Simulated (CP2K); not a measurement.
# Core excitations of methylpyrazine, part 3 of 3

Wanted: line positions and strengths at the C K edge of methylpyrazine.

CP2K 2026.2; core excitations of methylpyrazine by linear-response TDDFT with core-valence separation.

So far. Step 2 (Relaxing the start structure): The optimisation converged. Bond lengths (Å): C1–C2 1.504, C2–C3 1.409, C2–N7 1.347, C3–N4 1.340, N4–C5 1.346, C5–C6 1.396, C6–N7 1.345, C–H 1.092 to 1.100. Step 4 (GW2X correction, C K edge): Against PBEh(45%) in aug-cc-pVDZ, the leading lines move by +6.34 eV (C1, to 291.19), +5.40 eV (C2, to 287.26), +5.67 eV (C3, to 287.19), +5.67 eV (C5, to 287.36) and +5.69 eV (C6, to 287.29).

### Step 7. Full TDDFT, C K edge

Level of this step: core excitations by linear-response TDDFT with core-valence separation, all-electron GAPW, PBEh(45%) (CP2K).

Changed: the Tamm–Dancoff approximation dropped. The orbitals of the earlier run with this functional and basis are copied in, so most of the SCF is skipped.

run.inp

```
&GLOBAL
  PROJECT mol
  RUN_TYPE ENERGY
  PRINT_LEVEL LOW
  PREFERRED_DIAG_LIBRARY SCALAPACK
&END GLOBAL
&FORCE_EVAL
  &DFT
    BASIS_SET_FILE_NAME EMSL_BASIS_SETS
    POTENTIAL_FILE_NAME POTENTIAL
    AUTO_BASIS RI_XAS MEDIUM
    CHARGE 0
    &MGRID
      CUTOFF 300
      REL_CUTOFF 50
      NGRIDS 5
    &END MGRID
    &QS
      METHOD GAPW
    &END QS
    &POISSON
      PERIODIC NONE
      PSOLVER WAVELET
    &END POISSON
    &SCF
      SCF_GUESS RESTART
      EPS_SCF 1.0E-07
      MAX_SCF 60
    &END SCF
    &XC
      &XC_FUNCTIONAL
        &HYB_GGA_XC_PBEH
          _BETA 0.45
        &END HYB_GGA_XC_PBEH
      &END XC_FUNCTIONAL
      &HF
        FRACTION 0.45
        &MEMORY
          MAX_MEMORY 4800
        &END MEMORY
      &END HF
    &END XC
    &XAS_TDP
      &DONOR_STATES
        DEFINE_EXCITED BY_INDEX
        ATOM_LIST 1 2 3 5 6
        STATE_TYPES 1s 1s 1s 1s 1s
        N_SEARCH 7
        LOCALIZE
      &END DONOR_STATES
      TAMM_DANCOFF F
      N_EXCITED 30
      GRID C 150 200
      &KERNEL
        RI_REGION 3
        &XC_FUNCTIONAL
          &HYB_GGA_XC_PBEH
            _BETA 0.45
          &END HYB_GGA_XC_PBEH
        &END XC_FUNCTIONAL
        &EXACT_EXCHANGE
          FRACTION 0.45
        &END EXACT_EXCHANGE
      &END KERNEL
    &END XAS_TDP
    &LOCALIZE
    &END LOCALIZE
  &END DFT
  &SUBSYS
    &CELL
      ABC 14 14 14
      PERIODIC NONE
    &END CELL
    &TOPOLOGY
      &CENTER_COORDINATES
      &END CENTER_COORDINATES
    &END TOPOLOGY
    &COORD
      C     2.001406   -0.489012   -0.251422
      C     0.548146   -0.144367   -0.077426
      C     0.129878    0.868928    0.808110
      N    -1.154330    1.205199    0.988423
      C    -2.043777    0.503820    0.261050
      C    -1.644265   -0.502215   -0.620082
      N    -0.353755   -0.838143   -0.798704
      H     2.454322   -0.793455    0.703126
      H     2.572685    0.375048   -0.620385
      H     2.101830   -1.310698   -0.968567
      H     0.866395    1.428779    1.391597
      H    -3.098541    0.756478    0.388653
      H    -2.379994   -1.060361   -1.204373
    &END COORD
    &KIND C
      BASIS_SET aug-cc-pVDZ
      POTENTIAL ALL
    &END KIND
    &KIND N
      BASIS_SET aug-cc-pVDZ
      POTENTIAL ALL
    &END KIND
    &KIND H
      BASIS_SET aug-cc-pVDZ
      POTENTIAL ALL
    &END KIND
  &END SUBSYS
&END FORCE_EVAL
```

Command:

```
$ OMP_NUM_THREADS=2 cp2k.psmp -i run.inp -o run.out
```

Numbers of over 12 decimals in the logs are rounded to 6 here.

Output:

```text
 [... SCF ...]
 Total energy:                                              -303.340095
 [...]
  # Start of calculations for donor state of type 1s for atom   3 of kind C
    The following localized MO(s) have been associated with the donor state(s)
    based on the overlap with the components of a minimal STO basis:
                                             Spin   MO index     overlap(sum)
                                                1          5          0.98738
[...]
Mulliken population analysis retricted to the associated MO(s) yields:
                                                  Spin  MO index     charge
                                                     1         3      0.990
    Calculations done:
    First singlet XAS excitation energy (eV):                281.853642
  !===========================================================================!
  !     End of TDDFPT driven X-rays absorption spectroscopy calculations      !
  !===========================================================================!
 ENERGY| Total FORCE_EVAL ( QS ) energy [hartree]           -303.340095
```

Elapsed: 52 s, on 2 threads of Arm Neoverse V1, shared host; peak memory 2.6 GiB; 94 s of CPU time.

Against PBEh(45%) in aug-cc-pVDZ, the leading lines move by 0.00 eV (C1, to 284.85), -0.01 eV (C2, to 281.85), 0.00 eV (C3, to 281.52), 0.00 eV (C5, to 281.69) and 0.00 eV (C6, to 281.60).

### Step 8. Scalar relativity, C K edge

Changed: relativity from none to ZORA.

run.inp

```
&GLOBAL
  PROJECT mol
  RUN_TYPE ENERGY
  PRINT_LEVEL LOW
  PREFERRED_DIAG_LIBRARY SCALAPACK
&END GLOBAL
&FORCE_EVAL
  &DFT
    BASIS_SET_FILE_NAME EMSL_BASIS_SETS
    POTENTIAL_FILE_NAME POTENTIAL
    AUTO_BASIS RI_XAS MEDIUM
    CHARGE 0
    &MGRID
      CUTOFF 300
      REL_CUTOFF 50
      NGRIDS 5
    &END MGRID
    &QS
      METHOD GAPW
    &END QS
    &POISSON
      PERIODIC NONE
      PSOLVER WAVELET
    &END POISSON
    &SCF
      SCF_GUESS ATOMIC
      EPS_SCF 1.0E-07
      MAX_SCF 60
    &END SCF
    &RELATIVISTIC
      METHOD ZORA
      ZORA_TYPE MP
      TRANSFORMATION ATOM
    &END RELATIVISTIC
    &XC
      &XC_FUNCTIONAL
        &HYB_GGA_XC_PBEH
          _BETA 0.45
        &END HYB_GGA_XC_PBEH
      &END XC_FUNCTIONAL
      &HF
        FRACTION 0.45
        &MEMORY
          MAX_MEMORY 4800
        &END MEMORY
      &END HF
    &END XC
    &XAS_TDP
      &DONOR_STATES
        DEFINE_EXCITED BY_INDEX
        ATOM_LIST 1 2 3 5 6
        STATE_TYPES 1s 1s 1s 1s 1s
        N_SEARCH 7
        LOCALIZE
      &END DONOR_STATES
      TAMM_DANCOFF T
      N_EXCITED 30
      GRID C 150 200
      &KERNEL
        RI_REGION 3
        &XC_FUNCTIONAL
          &HYB_GGA_XC_PBEH
            _BETA 0.45
          &END HYB_GGA_XC_PBEH
        &END XC_FUNCTIONAL
        &EXACT_EXCHANGE
          FRACTION 0.45
        &END EXACT_EXCHANGE
      &END KERNEL
    &END XAS_TDP
    &LOCALIZE
    &END LOCALIZE
  &END DFT
  &SUBSYS
    &CELL
      ABC 14 14 14
      PERIODIC NONE
    &END CELL
    &TOPOLOGY
      &CENTER_COORDINATES
      &END CENTER_COORDINATES
    &END TOPOLOGY
    &COORD
      C     2.001406   -0.489012   -0.251422
      C     0.548146   -0.144367   -0.077426
      C     0.129878    0.868928    0.808110
      N    -1.154330    1.205199    0.988423
      C    -2.043777    0.503820    0.261050
      C    -1.644265   -0.502215   -0.620082
      N    -0.353755   -0.838143   -0.798704
      H     2.454322   -0.793455    0.703126
      H     2.572685    0.375048   -0.620385
      H     2.101830   -1.310698   -0.968567
      H     0.866395    1.428779    1.391597
      H    -3.098541    0.756478    0.388653
      H    -2.379994   -1.060361   -1.204373
    &END COORD
    &KIND C
      BASIS_SET aug-cc-pVDZ
      POTENTIAL ALL
    &END KIND
    &KIND N
      BASIS_SET aug-cc-pVDZ
      POTENTIAL ALL
    &END KIND
    &KIND H
      BASIS_SET aug-cc-pVDZ
      POTENTIAL ALL
    &END KIND
  &END SUBSYS
&END FORCE_EVAL
```

Output:

```text
 [... SCF ...]
 Total energy:                                              -303.525219
 [...]
  # Start of calculations for donor state of type 1s for atom   3 of kind C
    The following localized MO(s) have been associated with the donor state(s)
    based on the overlap with the components of a minimal STO basis:
                                             Spin   MO index     overlap(sum)
                                                1          5          0.97662
[...]
Mulliken population analysis retricted to the associated MO(s) yields:
                                                  Spin  MO index     charge
                                                     1         3      0.979
    Calculations done:
    First singlet XAS excitation energy (eV):                282.155821
  !===========================================================================!
  !     End of TDDFPT driven X-rays absorption spectroscopy calculations      !
  !===========================================================================!
 ENERGY| Total FORCE_EVAL ( QS ) energy [hartree]           -303.525219
```

Run time: 2.1 min. Hardware: 2 threads; peak memory 2.7 GiB.

Against PBEh(45%) in aug-cc-pVDZ, the leading lines move by +0.29 eV (C1, to 285.14), +0.30 eV (C2, to 282.16), +0.27 eV (C3, to 281.79), +0.30 eV (C5, to 281.99) and +0.28 eV (C6, to 281.88).

### Step 9. The C K edge level by level

| level | exact exchange (%) | C1 (eV) | C2 (eV) | C3 (eV) | C5 (eV) | C6 (eV) |
| --- | --- | --- | --- | --- | --- | --- |
| PBE0 | 25 | 277.46 | 276.30 | 275.87 | 276.02 | 275.97 |
| PBEh(45%) | 45 | 284.85* | 281.86 | 281.52 | 281.69 | 281.60 |
| PBEh(45%) + GW2X | 45 | 291.19* | 287.26 | 287.19 | 287.36 | 287.29 |

Leading lines; a star marks one with a weaker line over the strength cut below it.

### Step 10. What came out

| Item | Value |
| --- | --- |
| C 1s ionisation energy, PBEh(45%) + GW2X | C1 292.39, C2 292.96, C3 292.89, C5 292.86 and C6 292.95 eV |
| C K edge, leading lines, PBEh(45%) + GW2X | C1 291.19 eV, C2 287.26 eV, C3 287.19 eV, C5 287.36 eV and C6 287.29 eV |

What this shows: ZORA raises the C K line by 0.29 eV in this basis. At PBEh(45%) + GW2X the leading lines run from C3 (bonded to C, N and H) to C1 (bonded to C and 3 H) over 4.00 eV. Lines are vertical, at one geometry, with no vibrational structure. GW2X ionisation energies and lines can be off by 1 to 2 eV either way, and a good line position may hide errors that cancel. These values hold no scalar relativity, about 0.1 eV for C 1s. Rydberg lines, and the discretised continuum above threshold, depend on the basis and the box.

[Banner, clock and machine lines of the logs are left out without a mark of their own.]

[Logs are printed without paths, hosts, clocks, repeated set-up lines and the standing remarks that a program may print on its own settings, such as how far it seeks lower states.]

[Hosts, paths, dates, database ids (printed as entryN), source tags and the programs' standing remarks are cut or masked in the printed files.]
